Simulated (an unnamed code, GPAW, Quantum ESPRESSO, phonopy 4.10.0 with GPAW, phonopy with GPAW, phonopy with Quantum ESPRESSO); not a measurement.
# BiH3 (Pm-3m): converging finite-displacement phonons, part 2 of 3

Aim: how the phonons of BiH3 (Pm-3m) from displaced cells move with one setting.

Quantum ESPRESSO 7.5; DFT LDA, scalar-relativistic, plane waves, JTH PAW pseudopotentials (first level; the others are named where they enter).

So far, highest optical zone-centre mode (no LO-TO term) (cm⁻¹): step 5 (force constants by phonopy, Quantum ESPRESSO LDA (own cell)) 462.

The structure was built from a prototype and need not be the compound's stable phase.

### 7. From forces to phonons, grid spacing 0.13 Å

Level of this step: DFT LDA, scalar-relativistic, numerical atomic orbitals (szp(dzp)), GPAW PAW setups (phonopy 4.10.0 with GPAW).

The input, phonons.py:

```python
import numpy as np
import phonopy

ph = phonopy.load('phonopy_disp.yaml', produce_fc=False, is_nac=False)
f = np.load('forces.npy')
ph.forces = f - f.mean(axis=1, keepdims=True)
ph.produce_force_constants()
ph.symmetrize_force_constants()
ph.run_qpoints([[0, 0, 0]])
print('THz', np.round(ph.qpoints.frequencies[0], 3))
ph.set_irreps([0, 0, 0], degeneracy_tolerance=0.05)
ph.show_irreps()
```

Run with:

```bash
> python phonons.py
```

Output:

```text
THz [-38.484 -38.484 -38.484  -0.     -0.      0.      9.455   9.455   9.455
  11.456  11.456  11.456]

-------------------------------
  Irreducible representations
-------------------------------
q-point: [0. 0. 0.]
Point group: m-3m
Point group at q-point: m-3m

Original rotation matrices:

     1         2         3         4         5         6
 --------  --------  --------  --------  --------  --------
  1  0  0  -1  0  0   0 -1  0   0  1  0  -1  0  0   1  0  0
  0  1  0   0 -1  0   1  0  0  -1  0  0   0 -1  0   0  1  0
  0  0  1   0  0 -1   0  0  1   0  0 -1   0  0  1   0  0 -1

     7         8         9        10        11        12
 --------  --------  --------  --------  --------  --------
[...]
13        14        15        16        17        18
 --------  --------  --------  --------  --------  --------
[...]
37        38        39        40        41        42
[...]
43        44        45        46        47        48
[...]
Transformation matrix:

 1.000  0.000  0.000
 0.000  1.000  0.000
[...]
C4^2       sgh       C2        sgd       C3        S6
[...]
C2        sgd       C3        S6        C4        S4
[...]
C3        S6        C2        sgd       C3        S6
[...]
C4        S4        C3        S6        C4        S4
[...]
C3        S6        C2        sgd       C3        S6
 --------  --------  --------  --------  --------  --------
[...]
C2        sgd       C3        S6        C4        S4
 --------  --------  --------  --------  --------  --------
[...]
0  0 -1   0  0  1   0  0 -1   0  0  1   0  0 -1   0  0  1
  0 -1  0   0  1  0  -1  0  0   1  0  0   0  1  0   0 -1  0

Character table:

  1 ( -38.484): T1u
    ( 3,   0.0) ( 3, 180.0) ( 1,   0.0) ( 1, 180.0) ( 1, 180.0) ( 1,   0.0)
    ( 1,   0.0) ( 1, 180.0) ( 1, 180.0) ( 1,   0.0) ( 1, 180.0) ( 1,   0.0)
    ( 1, 180.0) ( 1,   0.0) ( 1, 180.0) ( 1,   0.0) ( 0,   0.0) ( 0,   0.0)
[...]
4 (  -0.000): T1u
[...]
7 (   9.455): T2u
[...]
10 (  11.456): T1u
[...]
( 0,   0.0) ( 0,   0.0) ( 1, 180.0) ( 1,   0.0) ( 0,   0.0) ( 0,   0.0)
    ( 1, 180.0) ( 1,   0.0) ( 0,   0.0) ( 0,   0.0) ( 1,   0.0) ( 1, 180.0)
```

The highest optical mode goes from 462 cm⁻¹ in the first run to 382 cm⁻¹ in the same cell.

### 8. The two compared: Quantum ESPRESSO LDA JTH PAW 40 (own cell) and GPAW LDA szp(dzp), h 0.13

Both runs label their modes, so like is set beside like.

Worked out from the results:

```yaml
root_mean_square_difference: 91.02 cm⁻¹
largest_difference: 129.5 cm⁻¹
```

Optical modes, paired by symmetry label. Frequencies side by side, by row:

```csv
q (reciprocal lattice),mode,Quantum ESPRESSO LDA JTH PAW 40 (own cell) (cm⁻¹),"GPAW LDA szp(dzp), h 0.13 (cm⁻¹)"
0 0 0,1,-1243,-1284
0 0 0,2,-1243,-1284
0 0 0,3,-1243,-1284
0 0 0,7,444.9,315.4
0 0 0,8,444.9,315.4
0 0 0,9,444.9,315.4
0 0 0,10,462.2,382.1
0 0 0,11,462.2,382.1
0 0 0,12,462.2,382.1
```

The largest difference on the solved modes is 129.5 cm⁻¹, 10 % of the first level's largest frequency in size, on a mode that goes from 445 to 315 cm⁻¹.

### 9. Forces on displaced atoms, grid spacing 0.28 Å

The input, forces.py:

```python
import os
import numpy as np
from ase.io import read, write
from gpaw import GPAW, FermiDirac
from glob import glob
from ase.parallel import parprint, world

def calculator(label):
    return GPAW(mode='lcao', basis='szp(dzp)', h=0.28, xc='LDA', kpts={'size': (10, 10, 10), 'gamma': True},
                occupations=FermiDirac(0.1), convergence={'density': 1e-7}, maxiter=200, txt=label + '.txt')

forces = []
for name in sorted(glob('POSCAR-*')):
    atoms = read(name, format='vasp')
    atoms.calc = calculator(name.replace('POSCAR', 'disp'))
    forces.append(atoms.get_forces())
    parprint(name, 'energy', round(atoms.get_potential_energy(), 6), 'eV  largest force', round(float(abs(forces[-1]).max()), 5), 'eV/A', flush=True)
if world.rank == 0:
    np.save('forces.npy', np.array(forces))
```

The input, POSCAR:

```
Bi H 
 1.0000000000000000
     4.1224693000000006    0.0000000000000000    0.0000000000000000
     0.0000000000000000    4.1224693000000006    0.0000000000000000
     0.0000000000000000    0.0000000000000000    4.1224693000000006
 Bi  H  
   1   3
Direct
  0.0000000000000000  0.0000000000000000  0.0000000000000000
  0.5000000000000000  0.0000000000000000  0.0000000000000000
  0.0000000000000000  0.5000000000000000  0.0000000000000000
  0.0000000000000000  0.0000000000000000  0.5000000000000000
```

The input, displace.py:

```python
import phonopy
from phonopy.interface.calculator import read_crystal_structure, write_supercells_with_displacements

cell, info = read_crystal_structure('POSCAR', interface_mode='vasp')
ph = phonopy.Phonopy(cell, supercell_matrix=[1, 1, 1], primitive_matrix='P')
ph.generate_displacements(distance=0.02)
write_supercells_with_displacements('vasp', ph.supercell, ph.supercells_with_displacements)
ph.save('phonopy_disp.yaml')
print(len(ph.supercells_with_displacements), 'displaced supercells of', len(ph.supercell), 'atoms')
```

Run with:

```bash
> python displace.py
> mpirun -n 4 gpaw python forces.py
```

Output:

```text
POSCAR-001 energy -11.658141 eV  largest force 0.12211 eV/A
POSCAR-002 energy -11.662957 eV  largest force 0.45575 eV/A
```

The largest force components lie between 0.12 and 0.46 eV/Å. The forces don't sum to zero: up to 0.37 eV/Å is left over, a ripple of the grid that the frequencies inherit.

### 10. From forces to phonons, grid spacing 0.28 Å

phonons.py is that of step 7.

Run with:

```bash
> python phonons.py
```

Output:

```text
THz [-85.748 -85.748 -85.748 -78.585 -78.585 -78.585 -27.068 -27.068 -27.068
  -0.     -0.      0.   ]

-------------------------------
  Irreducible representations
-------------------------------
q-point: [0. 0. 0.]
Point group: m-3m
Point group at q-point: m-3m

Original rotation matrices:

     1         2         3         4         5         6
 --------  --------  --------  --------  --------  --------
  1  0  0  -1  0  0   0 -1  0   0  1  0  -1  0  0   1  0  0
  0  1  0   0 -1  0   1  0  0  -1  0  0   0 -1  0   0  1  0
  0  0  1   0  0 -1   0  0  1   0  0 -1   0  0  1   0  0 -1

     7         8         9        10        11        12
 --------  --------  --------  --------  --------  --------
[...]
13        14        15        16        17        18
 --------  --------  --------  --------  --------  --------
[...]
37        38        39        40        41        42
[...]
43        44        45        46        47        48
[...]
Transformation matrix:

 1.000  0.000  0.000
 0.000  1.000  0.000
[...]
C4^2       sgh       C2        sgd       C3        S6
[...]
C2        sgd       C3        S6        C4        S4
[...]
C3        S6        C2        sgd       C3        S6
[...]
C4        S4        C3        S6        C4        S4
[...]
C3        S6        C2        sgd       C3        S6
 --------  --------  --------  --------  --------  --------
[...]
C2        sgd       C3        S6        C4        S4
 --------  --------  --------  --------  --------  --------
[...]
0  0 -1   0  0  1   0  0 -1   0  0  1   0  0 -1   0  0  1
  0 -1  0   0  1  0  -1  0  0   1  0  0   0  1  0   0 -1  0

Character table:

  1 ( -85.748): T1u
    ( 3,   0.0) ( 3, 180.0) ( 1,   0.0) ( 1, 180.0) ( 1, 180.0) ( 1,   0.0)
    ( 1,   0.0) ( 1, 180.0) ( 1, 180.0) ( 1,   0.0) ( 1, 180.0) ( 1,   0.0)
    ( 1, 180.0) ( 1,   0.0) ( 1, 180.0) ( 1,   0.0) ( 0,   0.0) ( 0,   0.0)
[...]
4 ( -78.585): T2u
[...]
7 ( -27.068): T1u
[...]
10 (  -0.000): T1u
[...]
( 0,   0.0) ( 0,   0.0) ( 1, 180.0) ( 1,   0.0) ( 0,   0.0) ( 0,   0.0)
    ( 1, 180.0) ( 1,   0.0) ( 0,   0.0) ( 0,   0.0) ( 1,   0.0) ( 1, 180.0)
```

The highest optical mode goes from 462 cm⁻¹ in the first run to 903i cm⁻¹ in the same cell.

### 11. The two compared: Quantum ESPRESSO LDA JTH PAW 40 (own cell) and GPAW LDA szp(dzp), h 0.28

Numbers from this step:

```yaml
root_mean_square_difference: 2151 cm⁻¹
largest_difference: 3066 cm⁻¹
```

Optical modes, paired by symmetry label. Frequencies side by side, by row:

| q (reciprocal lattice) | mode | Quantum ESPRESSO LDA JTH PAW 40 (own cell) (cm⁻¹) | GPAW LDA szp(dzp), h 0.28 (cm⁻¹) |
| --- | --- | --- | --- |
| 0 0 0 | 1 | -1243 | -2860 |
| 0 0 0 | 2 | -1243 | -2860 |
| 0 0 0 | 3 | -1243 | -2860 |
| 0 0 0 | 7 | 444.9 | -2621 |
| 0 0 0 | 8 | 444.9 | -2621 |
| 0 0 0 | 9 | 444.9 | -2621 |
| 0 0 0 | 10 | 462.2 | -902.9 |
| 0 0 0 | 11 | 462.2 | -902.9 |
| 0 0 0 | 12 | 462.2 | -902.9 |

The largest difference on the solved modes is 3066.2 cm⁻¹, 247 % of the first level's largest frequency in size, on a mode that goes from 445 to 2621i cm⁻¹.

### 12. Displaced cells, grid spacing 0.24 Å

forces.py: that of step 9 with these lines changed.

```diff
@@ -8,3 +8,3 @@
 def calculator(label):
-    return GPAW(mode='lcao', basis='szp(dzp)', h=0.28, xc='LDA', kpts={'size': (10, 10, 10), 'gamma': True},
+    return GPAW(mode='lcao', basis='szp(dzp)', h=0.24, xc='LDA', kpts={'size': (10, 10, 10), 'gamma': True},
                 occupations=FermiDirac(0.1), convergence={'density': 1e-7}, maxiter=200, txt=label + '.txt')
```

POSCAR is that of step 9.

displace.py is that of step 9.

Run with:

```bash
> python displace.py
> mpirun -n 4 gpaw python forces.py
```

Output:

```text
POSCAR-001 energy -11.658141 eV  largest force 0.12211 eV/A
POSCAR-002 energy -11.662957 eV  largest force 0.45575 eV/A
```

The largest force components lie between 0.12 and 0.46 eV/Å. The forces don't sum to zero: up to 0.37 eV/Å is left over, a ripple of the grid that the frequencies inherit.

### 13. Force constants by phonopy, grid spacing 0.24 Å

phonons.py is that of step 10.

Run with:

```bash
> python phonons.py
```

Output:

```text
THz [-85.748 -85.748 -85.748 -78.585 -78.585 -78.585 -27.068 -27.068 -27.068
  -0.      0.      0.   ]

-------------------------------
  Irreducible representations
-------------------------------
q-point: [0. 0. 0.]
Point group: m-3m
Point group at q-point: m-3m

Original rotation matrices:

     1         2         3         4         5         6
 --------  --------  --------  --------  --------  --------
  1  0  0  -1  0  0   0 -1  0   0  1  0  -1  0  0   1  0  0
  0  1  0   0 -1  0   1  0  0  -1  0  0   0 -1  0   0  1  0
  0  0  1   0  0 -1   0  0  1   0  0 -1   0  0  1   0  0 -1

     7         8         9        10        11        12
 --------  --------  --------  --------  --------  --------
[...]
13        14        15        16        17        18
 --------  --------  --------  --------  --------  --------
[...]
37        38        39        40        41        42
[...]
43        44        45        46        47        48
[...]
Transformation matrix:

 1.000  0.000  0.000
 0.000  1.000  0.000
[...]
C4^2       sgh       C2        sgd       C3        S6
[...]
C2        sgd       C3        S6        C4        S4
[...]
C3        S6        C2        sgd       C3        S6
[...]
C4        S4        C3        S6        C4        S4
[...]
C3        S6        C2        sgd       C3        S6
 --------  --------  --------  --------  --------  --------
[...]
C2        sgd       C3        S6        C4        S4
 --------  --------  --------  --------  --------  --------
[...]
0  0 -1   0  0  1   0  0 -1   0  0  1   0  0 -1   0  0  1
  0 -1  0   0  1  0  -1  0  0   1  0  0   0  1  0   0 -1  0

Character table:

  1 ( -85.748): T1u
    ( 3,   0.0) ( 3, 180.0) ( 1,   0.0) ( 1, 180.0) ( 1, 180.0) ( 1,   0.0)
    ( 1,   0.0) ( 1, 180.0) ( 1, 180.0) ( 1,   0.0) ( 1, 180.0) ( 1,   0.0)
    ( 1, 180.0) ( 1,   0.0) ( 1, 180.0) ( 1,   0.0) ( 0,   0.0) ( 0,   0.0)
[...]
4 ( -78.585): T2u
[...]
7 ( -27.068): T1u
[...]
10 (  -0.000): T1u
[...]
( 0,   0.0) ( 0,   0.0) ( 1, 180.0) ( 1,   0.0) ( 0,   0.0) ( 0,   0.0)
    ( 1, 180.0) ( 1,   0.0) ( 0,   0.0) ( 0,   0.0) ( 1,   0.0) ( 1, 180.0)
```

The highest optical mode goes from 462 cm⁻¹ in the first run to 903i cm⁻¹ in the same cell.

### 14. Side by side: Quantum ESPRESSO LDA JTH PAW 40 (own cell) and GPAW LDA szp(dzp), h 0.24

Optical modes, paired by symmetry label. Frequencies side by side, by row:

| q (reciprocal lattice) | mode | Quantum ESPRESSO LDA JTH PAW 40 (own cell) (cm⁻¹) | GPAW LDA szp(dzp), h 0.24 (cm⁻¹) |
| --- | --- | --- | --- |
| 0 0 0 | 1 | -1243 | -2860 |
| 0 0 0 | 2 | -1243 | -2860 |
| 0 0 0 | 3 | -1243 | -2860 |
| 0 0 0 | 7 | 444.9 | -2621 |
| 0 0 0 | 8 | 444.9 | -2621 |
| 0 0 0 | 9 | 444.9 | -2621 |
| 0 0 0 | 10 | 462.2 | -902.9 |
| 0 0 0 | 11 | 462.2 | -902.9 |
| 0 0 0 | 12 | 462.2 | -902.9 |

The largest difference on the solved modes is 3066.2 cm⁻¹, 247 % of the first level's largest frequency in size, on a mode that goes from 445 to 2621i cm⁻¹.

### 15. Forces on displaced atoms, grid spacing 0.2 Å

forces.py: that of step 12 with these lines changed.

```diff
@@ -8,3 +8,3 @@
 def calculator(label):
-    return GPAW(mode='lcao', basis='szp(dzp)', h=0.24, xc='LDA', kpts={'size': (10, 10, 10), 'gamma': True},
+    return GPAW(mode='lcao', basis='szp(dzp)', h=0.2, xc='LDA', kpts={'size': (10, 10, 10), 'gamma': True},
                 occupations=FermiDirac(0.1), convergence={'density': 1e-7}, maxiter=200, txt=label + '.txt')
```

POSCAR is that of step 12.

displace.py is that of step 12.

Run with:

```bash
> python displace.py
> mpirun -n 4 gpaw python forces.py
```

Output:

```text
POSCAR-001 energy -12.010886 eV  largest force 0.12193 eV/A
POSCAR-002 energy -12.010652 eV  largest force 0.11629 eV/A
```

The largest force component is 0.12 eV/Å. The forces don't sum to zero: up to 0.028 eV/Å is left over, a ripple of the grid that the frequencies inherit.

### 16. Force constants by phonopy, grid spacing 0.2 Å

phonons.py is that of step 13.

Run with:

```bash
> python phonons.py
```

Output:

```text
THz [-42.799 -42.799 -42.799 -10.666 -10.666 -10.666  -0.     -0.      0.
   4.208   4.208   4.208]

-------------------------------
  Irreducible representations
-------------------------------
q-point: [0. 0. 0.]
Point group: m-3m
Point group at q-point: m-3m

Original rotation matrices:

     1         2         3         4         5         6
 --------  --------  --------  --------  --------  --------
  1  0  0  -1  0  0   0 -1  0   0  1  0  -1  0  0   1  0  0
  0  1  0   0 -1  0   1  0  0  -1  0  0   0 -1  0   0  1  0
  0  0  1   0  0 -1   0  0  1   0  0 -1   0  0  1   0  0 -1

     7         8         9        10        11        12
 --------  --------  --------  --------  --------  --------
[...]
13        14        15        16        17        18
 --------  --------  --------  --------  --------  --------
[...]
37        38        39        40        41        42
[...]
43        44        45        46        47        48
[...]
Transformation matrix:

 1.000  0.000  0.000
 0.000  1.000  0.000
[...]
C4^2       sgh       C2        sgd       C3        S6
[...]
C2        sgd       C3        S6        C4        S4
[...]
C3        S6        C2        sgd       C3        S6
[...]
C4        S4        C3        S6        C4        S4
[...]
C3        S6        C2        sgd       C3        S6
 --------  --------  --------  --------  --------  --------
[...]
C2        sgd       C3        S6        C4        S4
 --------  --------  --------  --------  --------  --------
[...]
0  0 -1   0  0  1   0  0 -1   0  0  1   0  0 -1   0  0  1
  0 -1  0   0  1  0  -1  0  0   1  0  0   0  1  0   0 -1  0

Character table:

  1 ( -42.799): T1u
    ( 3,   0.0) ( 3, 180.0) ( 1,   0.0) ( 1, 180.0) ( 1, 180.0) ( 1,   0.0)
    ( 1,   0.0) ( 1, 180.0) ( 1, 180.0) ( 1,   0.0) ( 1, 180.0) ( 1,   0.0)
    ( 1, 180.0) ( 1,   0.0) ( 1, 180.0) ( 1,   0.0) ( 0,   0.0) ( 0,   0.0)
[...]
4 ( -10.666): T2u
[...]
7 (  -0.000): T1u
[...]
10 (   4.208): T1u
[...]
( 0,   0.0) ( 0,   0.0) ( 1, 180.0) ( 1,   0.0) ( 0,   0.0) ( 0,   0.0)
    ( 1, 180.0) ( 1,   0.0) ( 0,   0.0) ( 0,   0.0) ( 1,   0.0) ( 1, 180.0)
```

The highest optical mode goes from 462 cm⁻¹ in the first run to 140 cm⁻¹ in the same cell.

### 17. The two compared: Quantum ESPRESSO LDA JTH PAW 40 (own cell) and GPAW LDA szp(dzp), h 0.2

Numbers from this step:

```
root-mean-square difference : 509.5 cm⁻¹
largest difference          : 800.7 cm⁻¹
```

Optical modes, paired by symmetry label. Frequencies side by side, by row:

```
q (reciprocal lattice)  mode  Quantum ESPRESSO LDA JTH PAW 40 (own cell) (cm⁻¹)  GPAW LDA szp(dzp), h 0.2 (cm⁻¹)
                 0 0 0     1                                              -1243                            -1428
                 0 0 0     2                                              -1243                            -1428
                 0 0 0     3                                              -1243                            -1428
                 0 0 0     7                                              444.9                           -355.8
                 0 0 0     8                                              444.9                           -355.8
                 0 0 0     9                                              444.9                           -355.8
                 0 0 0    10                                              462.2                            140.4
                 0 0 0    11                                              462.2                            140.4
                 0 0 0    12                                              462.2                            140.4
```

The largest difference on the solved modes is 800.7 cm⁻¹, 64 % of the first level's largest frequency in size, on a mode that goes from 445 to 356i cm⁻¹.

(Continued in part 3 of 3.)

[Host names and launcher messages were left out of these logs when they were recorded.]

[Logs are printed without paths, hosts, clocks, repeated set-up lines and the standing remarks that a program may print on its own settings, such as how far it seeks lower states.]

[Hosts, paths, dates, database ids (printed as entryN), source tags and the programs' standing remarks are cut or masked in the printed files.]
